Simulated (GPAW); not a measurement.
Planning a run of GPAW 26.7.0 on SnS2 (2H monolayer). The input:

```python
import json
import numpy as np
from gpaw.mpi import world
from gpaw.response.g0w0 import G0W0

gw = G0W0('full.gpw',
    filename='gw',
    kpts=[0, 9],
    bands=(11, 15),
    ecut=80.0,
    truncation='2D',
    integrate_gamma='sphere',
    q0_correction=True,
    frequencies={'type': 'nonlinear', 'domega0': 0.15, 'omega2': 15.0},
    eta=0.1,
    nblocksmax=True,
    ecut_extrapolation=True)
gw.calculate()
res = {mode: {k: v for k, v in r.items() if k != 'sigma_eskwn'}
       for mode, r in gw.all_results.items()}

if world.rank == 0:
    with open('result.json', 'w') as f:
        json.dump(res, f, default=lambda x: x.tolist())
```

```sh
mpirun -n 4 gpaw python run.py
```

The stored states that it reads are on a 9×9×1 mesh. The cell holds 3 atoms: 1 Sn and 2 S. Cell: a = 3.609 Å, b = 3.609 Å, c = 14.200 Å, α = 90.0°, β = 90.0°, γ = 120.0°. Vacuum lies along c.

**Question.** How long will it take on 4 MPI ranks of Arm Neoverse V1, shared host, and how much memory?

It took 10 min; on shared hardware allow 5.1 min to 20 min. Peak host memory was 2.6 GiB.

The screening grows as filled bands × empty bands × pairs of k points, times the square of the screening basis for the matrix.

[Paths, hosts, dates, memory and timing lines, banners, echoed tables and standing remarks are left out of the program output.]

[Logs are printed without paths, hosts, clocks, repeated set-up lines and the standing remarks that a program may print on its own settings, such as how far it seeks lower states.]

[Runs of the session that timed out or met a known fault of the program may be left out.]

[Hosts, paths, dates, database ids (printed as entryN), source tags and the programs' standing remarks are cut or masked in the printed files.]
